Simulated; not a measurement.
# A defect in a wire: Fe wire along [100], 3 atoms a period, O in place of one Fe

Aim: how much does this defect scatter, and at which energies?

Method: DFT PBE, plane waves, PAW; relaxation of a wire's period, in the first sound run; inputs show where later runs differ.

## Step 1: Set-up

The cell holds 3 atoms: 3 Fe. Cell: a = 9.630 Å, b = 8.215 Å, c = 2.830 Å, α = 90.0°, β = 90.0°, γ = 90.0°. Vacuum lies along a and b. The structure's axis is c.

## Step 2: Relaxation of atoms and period

Band widths follow the bond lengths, so the wire is relaxed first. The atoms and the third cell vector are free; the box across stays fixed as vacuum. Moments are seeded so that a magnetic state can form if it lies lower. A Fermi-Dirac smearing is set since the result may be a metal. The pressure printed is a third of the stress's trace over the whole box, vacuum included; only the stress along the axis is relaxed.

Input file input.yaml:

```yaml
crystal:
  lattice:
    - [9.63, 0.0, 0.0]
    - [0.0, 8.215, 0.0]
    - [0.0, 0.0, 2.83]
  atoms:
    - { symbol: Fe, position: [0.5, 0.413877054, 0.0], spin: 2.4 }
    - { symbol: Fe, position: [0.353063344, 0.586122946, 0.5], spin: 2.4 }
    - { symbol: Fe, position: [0.646936656, 0.586122946, 0.5], spin: 2.4 }
magnetization:
  spin_polarized: true
kpoints:
  mp_grid: { grid: [1, 1, 29] }
scf:
  occupations: { method: fermi_dirac, width: 0.05 }
hamiltonian:
  xc: pbe
relax:
  cell: { fix: [a, b, alpha, beta, gamma] }
  max_steps: 60
```

Started as:

```sh
$ dft run input.yaml --threads 8 --pin off --max-ram 16384MiB --backend cpu --events-out ev --progress --plain --runs-dir out
```

Numbers of over 12 decimals in the logs are rounded to 6 here.

What it wrote:

```text
Engine: dft, aarch64-unknown-linux-gnu
Pseudopotentials: kind: paw
Pseudopotential: Fe, paw, valence charge 16, recommended cutoff 420 eV (normal), Fe.paw
Functional definition: PBE
  parameter kappa = 0.804
  parameter beta = 0.066725
  exchange = pbe_x(kappa = kappa, mu = beta*pi^2/3)
  correlation = pbe_c(beta = beta)
Crystal: 3 atoms, lattice volume = 223.883 Å³
Basis set: ecut = 420 eV, 4411 PW (Γ), exchange–correlation on 144×120×40 points (8 copies of the dense FFT grid, shifted against one another)
Bands: 34, of which v1, the nominal top of the filled ones, is band 24 counted from 1 (23 counted from 0)
Symmetry: 4 space group operations
Space group: Pmm2 (ITA 25), of the structure as read, at distance tolerance 6.1e-5 Å
Magnetic group: BNS 25.57 (UNI 155), of the structure as read, at distance tolerance 6.1e-5 Å
k-points: 15 of 29
Non-local potential: Fe, projectors of the file, l = 0: 3, l = 1: 2, l = 2: 3, l = 3: 1
PAW form: soft (Blöchl's): semilocal exchange-correlation on the pseudo side does not see the compensation charge
PAW one-centre angular grid: Fe, 590 points (default); XC on 64 Gauss nodes
Initial density: superposition of atomic densities (neutral atoms: chi_scale 0, normalization atom)
Starting moments: Σ|m| = 7.2 μB on 3 of 3 sites
Initial wavefunctions: pseudopotential atomic-orbital guess
Functional: x = pbe(κ = 0.804, μ = 0.219515), c = pbe(β = 0.066725)
SCF iter   1: F=—  HF=-13432.890742 eV  |F-HF|=—  |Δ(HF+E_count)|=         —  Δρ=3.97e-2 (↑3.97e-2 ↓2.63e-2)  dr2=8.16e0  dr2_m=1.76e0  M=8.486 μB ∫|m|=8.557 μB  β_m=0.30  ethr=3.10e-3  ⟨swp⟩=8.1  Hψ=4709  notcnv=0
Mixer restart at iter 1: flushing history
preconditioner: auto → LDOS  [metal: Δε(μ)=0.016 eV  Ē_g=4.160 eV  σ=0.050 eV  W_gap=0.08  n_scr=30 (ndim 8)  ℏωp=12.2 eV  f_vac=0.610  D(μ)=10.48/eV (n_scr^D=92)]
spin=Collinear: LDOS preconditioning applied to the charge; magnetization (m = ρ↑ − ρ↓) channel mixes plain (no charge-response kernel on spin).
SCF iter   2: F=—  HF=-13433.195163 eV  |F-HF|=—  |Δ(HF+E_count)|=   3.04e-1  Δρ=2.95e-2 (↑2.95e-2 ↓2.36e-2)  dr2=2.30e0  dr2_m=1.31e0  M=8.930 μB ∫|m|=9.030 μB  β_m=0.55  ethr=3.10e-3  ⟨swp⟩=2.7  Hψ=1952  notcnv=0  defer=28
SCF iter   3: F=—  HF=-13434.903036 eV  |F-HF|=—  |Δ(HF+E_count)|=    1.71e0  Δρ=1.20e-2 (↑8.57e-3 ↓1.20e-2)  dr2=4.91e-2  dr2_m=2.04e-1  M=9.578 μB ∫|m|=9.793 μB  β_m=0.72  ethr=3.10e-3  ⟨swp⟩=3.1  Hψ=1870  notcnv=0  defer=28
SCF iter   4: F=—  HF=-13435.131947 eV  |F-HF|=—  |Δ(HF+E_count)|=         —  Δρ=4.88e-3 (↑4.88e-3 ↓2.72e-3)  dr2=3.91e-2  dr2_m=1.67e-2  M=9.753 μB ∫|m|=10.061 μB  β_m=0.72  ethr=1.02e-4  ⟨swp⟩=3.2  Hψ=2236  notcnv=0  defer=29
SCF iter   5: F=—  HF=-13435.139707 eV  |F-HF|=—  |Δ(HF+E_count)|=   7.76e-3  Δρ=2.12e-3 (↑1.81e-3 ↓2.12e-3)  dr2=2.15e-2  dr2_m=1.01e-3  M=9.780 μB ∫|m|=10.119 μB  β_m=0.65  ethr=8.16e-5  ⟨swp⟩=2.4  Hψ=1976  notcnv=0  defer=31
SCF iter   6: F=—  HF=-13435.140965 eV  |F-HF|=—  |Δ(HF+E_count)|=   1.26e-3  Δρ=8.19e-4 (↑4.47e-4 ↓8.19e-4)  dr2=7.01e-4  dr2_m=4.78e-4  M=9.786 μB ∫|m|=10.126 μB  β_m=0.80  ethr=4.48e-5  ⟨swp⟩=2.0  Hψ=1663  notcnv=0  defer=31
SCF iter   7: F=—  HF=-13435.142865 eV  |F-HF|=—  |Δ(HF+E_count)|=   1.90e-3  Δρ=4.79e-4 (↑1.15e-4 ↓4.79e-4)  dr2=3.33e-4  dr2_m=1.26e-4  M=9.798 μB ∫|m|=10.145 μB  β_m=0.89  ethr=1.46e-6  ⟨swp⟩=2.1  Hψ=1961  notcnv=0  defer=31
SCF iter   8: F=—  HF=-13435.143232 eV  |F-HF|=—  |Δ(HF+E_count)|=   3.67e-4  Δρ=2.27e-4 (↑1.68e-4 ↓2.27e-4)  dr2=1.54e-4  dr2_m=2.09e-5  M=9.803 μB ∫|m|=10.152 μB  β_m=0.90  ethr=6.93e-7  ⟨swp⟩=2.2  Hψ=1878  notcnv=0  defer=31
SCF iter   9: F=—  HF=-13435.143262 eV  |F-HF|=—  |Δ(HF+E_count)|=   3.02e-5  Δρ=9.81e-5 (↑8.33e-5 ↓9.81e-5)  dr2=2.74e-5  dr2_m=7.02e-6  M=9.805 μB ∫|m|=10.155 μB  β_m=0.80  ethr=3.21e-7  ⟨swp⟩=2.0  Hψ=1845  notcnv=0  defer=31
SCF iter  10: F=—  HF=-13435.143271 eV  |F-HF|=—  |Δ(HF+E_count)|=   9.57e-6  Δρ=4.00e-5 (↑3.22e-5 ↓4.00e-5)  dr2=2.97e-6  dr2_m=1.54e-6  M=9.805 μB ∫|m|=10.155 μB  β_m=0.90  ethr=5.71e-8  ⟨swp⟩=2.0  Hψ=1624  notcnv=0  defer=30
SCF iter  11: F=—  HF=-13435.143274 eV  |F-HF|=—  |Δ(HF+E_count)|=   2.09e-6  Δρ=1.25e-5 (↑7.74e-6 ↓1.25e-5)  dr2=3.34e-7  dr2_m=1.01e-7  M=9.805 μB ∫|m|=10.155 μB  β_m=0.95  ethr=6.20e-9  ⟨swp⟩=2.2  Hψ=1717  notcnv=0  defer=30
SCF iter  12: F=—  HF=-13435.143274 eV  |F-HF|=—  |Δ(HF+E_count)|=   2.52e-7  Δρ=6.14e-6 (↑2.41e-6 ↓6.14e-6)  dr2=8.46e-8  dr2_m=2.25e-8  M=9.805 μB ∫|m|=10.154 μB  β_m=0.98  ethr=6.95e-10  ⟨swp⟩=2.0  Hψ=1663  notcnv=0  defer=30
SCF iter  13: F=-13435.143274 eV  HF=-13435.143274 eV  |F-HF|=2.99e-8  |Δ(HF+E_count)|=   5.65e-8  Δρ=3.68e-6 (↑1.42e-6 ↓3.68e-6)  dr2=5.26e-8  dr2_m=8.35e-9  M=9.805 μB ∫|m|=10.154 μB  ethr=1.76e-10  ⟨swp⟩=1.6  Hψ=3296  notcnv=0
SCF 1 converged in 13 iterations: F = -13435.143274 eV  dr2 = 5.26e-8
  greatest PAW one-centre occupation: 1.004 electrons in one spin orbital (limit 2), on the Fe atom at site 1 (counted from 0), in its partial waves of l = 1
relax step   1: F+E_penalty+E_count = -13435.14327386 eV  Δ(F+E_penalty+E_count) = +0.000e0 eV  max|allowed force component| = 1.551e0 eV/Å  Δτ_max = 0.0000 Å  P = -2.425 GPa  Ω = 223.883 Å³  fix = [a, b, alpha, beta, gamma]  reactions: a -3.047, b -0.951 GPa  (13 SCF iters, dr2 threshold 1.00e-7 eV, accepted)
Crystal: 3 atoms, lattice volume = 218.137 Å³
Basis set: ecut = 420 eV, 4275 PW (Γ), exchange–correlation on 144×120×40 points (8 copies of the dense FFT grid, shifted against one another)
Initial density: handed on by an earlier stage of this run
Starting moments: Σ|m| = 7.2 μB on 3 of 3 sites; this step starts from the density that it was given
Initial wavefunctions: those handed on with the density
iter 1 solved again at ethr=8.56e-4 eV; its pass at ethr=3.10e-3 eV (dr2=4.11e-1 eV) is discarded
SCF iter   1: F=—  HF=-13435.318098 eV  |F-HF|=—  |Δ(HF+E_count)|=         —  Δρ=2.05e-2 (↑1.65e-2 ↓2.05e-2)  dr2=4.17e-1  dr2_m=6.05e-1  M=9.632 μB ∫|m|=9.934 μB  β_m=0.30  ethr=8.56e-4  ⟨swp⟩=1.1  Hψ=5485  notcnv=0
preconditioner: auto → LDOS  [metal: Δε(μ)=0.015 eV  Ē_g=4.703 eV  σ=0.050 eV  W_gap=0.07  n_scr=30 (ndim 8)  ℏωp=12.3 eV  f_vac=0.654  D(μ)=3.12/eV (n_scr^D=16)]
spin=Collinear: LDOS preconditioning applied to the charge; magnetization (m = ρ↑ − ρ↓) channel mixes plain (no charge-response kernel on spin).
SCF iter   2: F=—  HF=-13435.457379 eV  |F-HF|=—  |Δ(HF+E_count)|=   1.39e-1  Δρ=1.48e-2 (↑1.11e-2 ↓1.48e-2)  dr2=8.25e-2  dr2_m=3.07e-1  M=9.641 μB ∫|m|=9.939 μB  β_m=0.54  ethr=8.56e-4  ⟨swp⟩=2.4  Hψ=1609  notcnv=0
[...]
relax step   5: F+E_penalty+E_count = -13435.85539039 eV  Δ(F+E_penalty+E_count) = -4.838e-2 eV  max|allowed force component| = 1.481e-1 eV/Å  Δτ_max = 0.0518 Å  P = -0.044 GPa  Ω = 207.520 Å³  energy of the carried Pulay correction = +1.562e-3 eV  fix = [a, b, alpha, beta, gamma]  reactions: a +0.333, b +0.147 GPa  (9 SCF iters, dr2 threshold 3.00e-7 eV, accepted)
[...]
relax step   6: F+E_penalty+E_count = -13435.86629432 eV  Δ(F+E_penalty+E_count) = -1.090e-2 eV  max|allowed force component| = 1.275e-1 eV/Å  Δτ_max = 0.0139 Å  P = +0.150 GPa  Ω = 203.858 Å³  energy of the carried Pulay correction = +1.928e-3 eV  fix = [a, b, alpha, beta, gamma]  reactions: a +0.301, b +0.224 GPa  (8 SCF iters, dr2 threshold 3.00e-7 eV, accepted)
[...]
relax step   7: F+E_penalty+E_count = -13435.86866136 eV  Δ(F+E_penalty+E_count) = -2.367e-3 eV  max|allowed force component| = 1.216e-2 eV/Å  Δτ_max = 0.0109 Å  P = +0.062 GPa  Ω = 202.430 Å³  energy of the carried Pulay correction = +2.072e-3 eV  fix = [a, b, alpha, beta, gamma]  reactions: a +0.070, b +0.125 GPa  (7 SCF iters, dr2 threshold 3.00e-7 eV, accepted)
[...]
relax step   8: F+E_penalty+E_count = -13435.86870981 eV  Δ(F+E_penalty+E_count) = -4.845e-5 eV  max|allowed force component| = 1.619e-3 eV/Å  Δτ_max = 0.0025 Å  P = +0.061 GPa  Ω = 202.237 Å³  energy of the carried Pulay correction = +2.092e-3 eV  fix = [a, b, alpha, beta, gamma]  reactions: a +0.077, b +0.110 GPa  (7 SCF iters, dr2 threshold 9.24e-9 eV, accepted)
Basis set: ecut = 420 eV, 3963 PW (Γ), exchange–correlation on 144×120×36 points (8 copies of the dense FFT grid, shifted against one another)
Initial wavefunctions: pseudopotential atomic-orbital guess (no wavefunctions were taken with the density)
iter 1 solved again at ethr=4.46e-6 eV; its pass at ethr=3.10e-3 eV (dr2=2.14e-3 eV) is discarded
SCF iter   1: F=—  HF=-13435.865996 eV  |F-HF|=—  |Δ(HF+E_count)|=         —  Δρ=1.11e-4 (↑9.36e-5 ↓1.11e-4)  dr2=5.30e-5  dr2_m=1.35e-6  M=9.391 μB ∫|m|=9.657 μB  β_m=0.65  ethr=4.46e-6  ⟨swp⟩=2.9  Hψ=6984  notcnv=0
preconditioner: auto → LDOS  [metal: Δε(μ)=0.096 eV  Ē_g=4.839 eV  σ=0.050 eV  W_gap=0.42  n_scr=10 (ndim 8)  ℏωp=12.8 eV  f_vac=0.654  D(μ)=3.53/eV (n_scr^D=20)]
spin=Collinear: LDOS preconditioning applied to the charge; magnetization (m = ρ↑ − ρ↓) channel mixes plain (no charge-response kernel on spin).
SCF iter   2: F=—  HF=-13435.866108 eV  |F-HF|=—  |Δ(HF+E_count)|=   1.12e-4  Δρ=8.07e-5 (↑8.07e-5 ↓4.27e-5)  dr2=2.58e-5  dr2_m=9.88e-7  M=9.390 μB ∫|m|=9.656 μB  β_m=0.60  ethr=1.11e-7  ⟨swp⟩=2.1  Hψ=1473  notcnv=0
SCF iter   3: F=—  HF=-13435.866105 eV  |F-HF|=—  |Δ(HF+E_count)|=   3.76e-6  Δρ=2.48e-5 (↑1.65e-5 ↓2.48e-5)  dr2=1.49e-6  dr2_m=2.34e-7  M=9.389 μB ∫|m|=9.655 μB  β_m=0.61  ethr=5.38e-8  ⟨swp⟩=2.2  Hψ=1278  notcnv=0
SCF iter   4: F=—  HF=-13435.866107 eV  |F-HF|=—  |Δ(HF+E_count)|=   2.26e-6  Δρ=2.03e-5 (↑2.03e-5 ↓7.83e-6)  dr2=8.63e-7  dr2_m=1.86e-7  M=9.389 μB ∫|m|=9.655 μB  β_m=0.62  ethr=3.10e-9  ⟨swp⟩=2.0  Hψ=1619  notcnv=0
SCF iter   5: F=—  HF=-13435.866107 eV  |F-HF|=—  |Δ(HF+E_count)|=   3.95e-7  Δρ=3.97e-6 (↑2.12e-6 ↓3.97e-6)  dr2=6.17e-8  dr2_m=6.15e-9  M=9.389 μB ∫|m|=9.655 μB  β_m=0.60  ethr=1.80e-9  ⟨swp⟩=2.0  Hψ=1497  notcnv=0
SCF iter   6: F=—  HF=-13435.866107 eV  |F-HF|=—  |Δ(HF+E_count)|=   3.46e-8  Δρ=2.39e-6 (↑2.39e-6 ↓1.40e-6)  dr2=6.45e-9  dr2_m=5.01e-9  M=9.389 μB ∫|m|=9.655 μB  β_m=0.74  ethr=1.29e-10  ⟨swp⟩=2.4  Hψ=1662  notcnv=0
SCF iter   7: F=—  HF=-13435.866107 eV  |F-HF|=—  |Δ(HF+E_count)|=   1.52e-8  Δρ=9.53e-7 (↑5.16e-7 ↓9.53e-7)  dr2=2.28e-9  dr2_m=4.59e-10  M=9.389 μB ∫|m|=9.655 μB  β_m=0.72  ethr=1.34e-11  ⟨swp⟩=2.0  Hψ=1590  notcnv=0
SCF iter   8: F=—  HF=-13435.866107 eV  |F-HF|=—  |Δ(HF+E_count)|=   2.48e-9  Δρ=2.10e-7 (↑9.68e-8 ↓2.10e-7)  dr2=1.68e-10  dr2_m=2.34e-11  M=9.389 μB ∫|m|=9.655 μB  β_m=0.73  ethr=4.75e-12  ⟨swp⟩=2.2  Hψ=1411  notcnv=0
SCF iter   9: F=—  HF=-13435.866107 eV  |F-HF|=—  |Δ(HF+E_count)|=  1.82e-10  Δρ=1.18e-7 (↑1.18e-7 ↓1.16e-7)  dr2=4.21e-11  dr2_m=1.34e-11  M=9.389 μB ∫|m|=9.655 μB  β_m=0.78  ethr=1.00e-12  ⟨swp⟩=2.0  Hψ=1301  notcnv=0
SCF iter  10: F=-13435.866107 eV  HF=-13435.866107 eV  |F-HF|=5.46e-12  |Δ(HF+E_count)|=  4.18e-11  Δρ=7.03e-8 (↑3.66e-8 ↓7.03e-8)  dr2=8.06e-12  dr2_m=3.63e-12  M=9.389 μB ∫|m|=9.655 μB  ethr=1.00e-12  ⟨swp⟩=6.0  Hψ=4059  notcnv=0
SCF 9 converged in 10 iterations: F = -13435.866107 eV  dr2 = 8.06e-12
relax step   9: F+E_penalty+E_count = -13435.86610737 eV  Δ(F+E_penalty+E_count) = +2.602e-3 eV  max|allowed force component| = 2.306e-3 eV/Å  Δτ_max = 0.0000 Å  P = +0.067 GPa  Ω = 202.237 Å³  fix = [a, b, alpha, beta, gamma]  reactions: a +0.084, b +0.116 GPa  stress off target by 2.05e-3 GPa on what of the cell is left free  SCF on the basis re-selected at this cell (its energy is not comparable with the rows above)  (10 SCF iters)
basis re-selected at this cell: Δ(F+E_penalty+E_count) = +2.602e-3 eV, ΔP = +0.006 GPa vs the last step (what re-selecting the basis moved, of the pressure what is left beyond the Pulay correction that the steps carried, after the strain that the cell walked since its last selection, with what the two solves' SCF thresholds leave and, on support functions, any second-order correction that the steps lacked; it is no measure of the basis error at this ecutwfc). The dense FFT grid was sized anew with the basis: this SCF ran on 72×60×18 points, the steps before it on 72×60×20, so part of this shift can come from that change (see relax.cell in the input reference). [rest of the remark cut]
SCF converged after 10 iterations
Magnetization: 9.3893 μB (28.6946 up, 19.3054 down)
Absolute magnetization: 9.6565 μB (∫|ρ↑−ρ↓|, with the PAW one-centre terms)
Spin contamination: 0.1140 ħ² per cell (⟨S²⟩ above its minimum at these occupations)
Per-site moments (μB) at R_I (Å): [(2.821830, 0.982892), (2.813428, 0.937557), (2.813428, 0.937557)]
Free energy (F): -13435.866107 eV
Harris-Foulkes:  -13435.866107 eV  (|F-HF|=5.46e-12)
Internal energy: -13435.836537 eV  (E = F + TS)
E sigma→0 (E₀):  -13435.851322 eV
Entropy (-TS):   -0.029570 eV (-9.857 meV/atom)
Fermi energy:    0.085686 eV
--- Per-component energies (eV) ---
  E_band       = -1523.844632
  E_kinetic    = 1043.726711
  E_local      = -21917.800635  (includes V_loc(G=0)·N_el)
  E_nonlocal   = 676.373944
  E_hartree    = 10019.052515
  E_xc         = -344.626347
  E_vxc        = -442.947001  (∫ρ·V_xc dr)
  E_paw        = -4113.397734  (= ΣΔE_a)
  E_vpaw       = -921.304977  (= ΣTr[D̂ρ^β])
  E_aug_tail   = 0.002508  (compensation charges beyond the density's cutoff)
  E_ewald      = 1200.832501
  E_smearing   = -0.029570  (= −TS)
  E_closure    = -0.000000  (closes the sum)
  Σ components = -13435.866107   (vs F -13435.866107, Δ=0.00e0)
--- Forces (eV/Å), atoms counted from 1 ---
  atom   1  Fe     0.00000000    -0.00073146     0.00000000
  atom   2  Fe    -0.00230627     0.00036059     0.00000000
  atom   3  Fe     0.00230627     0.00036059     0.00000000
  max |Σ_I F_I| component: 1.03e-5 eV/Å
--- Stress (GPa, compression-positive) ---
        0.083542       0.000000       0.000000
        0.000000       0.115768       0.000000
        0.000000       0.000000       0.002047
  P = ⅓ Tr σ = 0.0671 GPa (0.671 kbar)
--- Relaxed structure (8 steps of the walk, 7 accepted, 1 SCFs on fresh bases) ---
  F+E_penalty+E_count = -13435.86610737 eV   max|allowed force component| = 2.306e-3 eV/Å   (the final SCF, on the basis selected at the relaxed cell)
  cell:  # Å, volume = 202.2372 Å³
    - [9.63, 0.0, 0.0]
    - [0.0, 8.215, 0.0]
    - [0.0, 0.0, 2.556390]
  atoms:
    - { symbol: Fe, position: [0.5, 0.394075, 0.0] }
    - { symbol: Fe, position: [0.381990, 0.596024, 0.5] }
    - { symbol: Fe, position: [0.618010, 0.596024, 0.5] }
```

Wall time 28 s (8 threads of Arm Neoverse V2, shared host); peak memory 0.73 GiB.

Relaxation path:

| step | energy less that of the first step (eV) | largest force component (eV/Å) | pressure (GPa) | volume (Å³) |
| --- | --- | --- | --- | --- |
| 1 | 0.0000 | 1.5509 | -2.42 | 223.88 |
| 2 | -0.5494 | 0.8651 | -1.17 | 218.14 |
| 3 | -0.5159 | 1.8948 | 0.74 | 213.22 |
| 4 | -0.6637 | 0.3819 | -0.56 | 212.90 |
| 5 | -0.7121 | 0.1481 | -0.04 | 207.52 |
| 6 | -0.7230 | 0.1275 | 0.15 | 203.86 |
| 7 | -0.7254 | 0.0122 | 0.06 | 202.43 |
| 8 | -0.7254 | 0.0016 | 0.06 | 202.24 |
| 9* | -0.7228 | 0.0023 | 0.07 | 202.24 |

Relaxation steps marked * repeat the geometry before them on a plane-wave basis chosen anew for their cell, so energy and pressure can jump there. Relaxation step 3 was tried and not accepted.

The run keeps the 4 symmetry operations that it works with, so distortions that break them were not tested.

| cell as run | before | after | change |
| --- | --- | --- | --- |
| c (Å) | 2.830 | 2.556 | -9.7 % |

The atoms that moved most (Å, along periodic axes as changes of fractional coordinates times the final cell, across vacuum about the mean position):

| atom | dx | dy | dz | length |
| --- | --- | --- | --- | --- |
| Fe2 | 0.279 | 0.081 | 0.000 | 0.290 |
| Fe3 | -0.279 | 0.081 | 0.000 | 0.290 |
| Fe1 | 0.000 | -0.163 | 0.000 | 0.163 |

Final coordinates:

```xyz
3
Lattice="9.6300 0.0000 0.0000 0.0000 8.2150 0.0000 0.0000 0.0000 2.5564" Properties=species:S:1:pos:R:3
Fe    4.8150    3.2373    0.0000
Fe    3.6786    4.8963    1.2782
Fe    5.9514    4.8963    1.2782
```

Numbers from this step:

```yaml
energy_at_zero_smearing: -13435.8513 eV
total_moment: 9.389 μB
absolute_moment: 9.656 μB
cell_length_along_the_wire: 2.556 Å
```

Site moment by atom:

| atom | site moment (μB) |
| --- | --- |
| Fe1 | 2.82 |
| Fe2 | 2.81 |
| Fe3 | 2.81 |

The cell's length comes to 2.556 Å with an absolute moment of 9.66 μB a cell.

[end of part 1 of 4]

[Logs are printed without paths, hosts, clocks, repeated set-up lines and the standing remarks that a program may print on its own settings, such as how far it seeks lower states.]

[Hosts, paths, dates, database ids (printed as entryN), source tags and the programs' standing remarks are cut or masked in the printed files.]
